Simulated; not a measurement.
Records of electronic-structure calculations.

Simulated STM of Rh(110)-(2x1)-S added row. The cell holds 10 atoms: 9 Rh and 1 S. Cell: a = 3.800 Å, b = 5.374 Å, c = 23.274 Å, α = 90.0°, β = 90.0°, γ = 90.0°. Vacuum lies along c. The calculation used plane-wave DFT, PBE-D3(BJ), built-in PAW; Tersoff-Hamann images (and 3 further levels or steps), with cutoff 420 eV, 16×12×1 k-mesh, Fermi-Dirac occupations, smearing width 0.05 eV, surface Rh(110)-(2x1)-S added row, biases (-0.05, -0.4, -1.2, 0.05, 0.4, 1.2) V, heights (3, 4.5) Å in one of its runs. The work function is 5.03 eV and the filled states, sample bias -0.05 V, setpoint the mean density at 3 Å are corrugation 1.3 Å, highest over S. The filled states, sample bias -0.05 V, setpoint the mean density at 4.5 Å are corrugation 0.82 Å, highest over S and the filled states, sample bias -0.4 V, setpoint the mean density at 3 Å are corrugation 1.5 Å, highest over S. The filled states, sample bias -0.4 V, setpoint the mean density at 4.5 Å are corrugation 0.94 Å, highest over S. The filled states, sample bias -1.2 V, setpoint the mean density at 3 Å are corrugation 1.3 Å, highest over S. The filled states, sample bias -1.2 V, setpoint the mean density at 4.5 Å are corrugation 0.84 Å, highest over S. The empty states, sample bias +0.05 V, setpoint the mean density at 3 Å are corrugation 0.90 Å, highest over S, the empty states, sample bias +0.05 V, setpoint the mean density at 4.5 Å are corrugation 0.51 Å, highest over S and the empty states, sample bias +0.4 V, setpoint the mean density at 3 Å are corrugation 1.0 Å, highest over S. The empty states, sample bias +0.4 V, setpoint the mean density at 4.5 Å are corrugation 0.52 Å, highest over S, the empty states, sample bias +1.2 V, setpoint the mean density at 3 Å are corrugation 1.5 Å, highest over S and the empty states, sample bias +1.2 V, setpoint the mean density at 4.5 Å are corrugation 0.67 Å, highest over S. It took 6 runs, 13 min in all on 4 threads of Intel Xeon Platinum 8488C (Sapphire Rapids), shared host (the runs of this entry). The bright spots lie over S in the filled states and over S in the empty states, with corrugations from 0.51 to 1.5 Å. Between 3 and 5 Å the density falls as exp(−2κz) with κ from 1.20 to 1.39 Å⁻¹, so the current drops by a factor of 11 to 16 per ångström. This run has no spin polarisation although its electron count is odd. The program's warnings: xc potential rough in thin density. Windows of 0.1 eV or less hold few states of the mesh, so their images are sensitive to sampling. The in-plane cell was held at the value typed in, not relaxed. Spin-orbit coupling is left out, which matters for the bands of elements this heavy.

```
Rh S
1.0
     3.80000    0.00000    0.00000
     0.00000    5.37401    0.00000
     0.00000    0.00000   23.27401
Rh S
9 1
Direct
  0.00000 0.00000 0.36521
  0.00000 0.50000 0.36521
  0.50000 0.25000 0.42294
  0.50000 0.75000 0.42294
  0.00000 0.00000 0.47777
  0.00000 0.50000 0.47907
  0.50000 0.25761 0.53773
  0.50000 0.74239 0.53773
  0.00000 0.00000 0.58906
  0.50000 0.00000 0.63211
```

[Logs are printed without paths, hosts, clocks, repeated set-up lines and the standing remarks that a program may print on its own settings, such as how far it seeks lower states.]

[Hosts, paths, dates, database ids (printed as entryN), source tags and the programs' standing remarks are cut or masked in the printed files.]
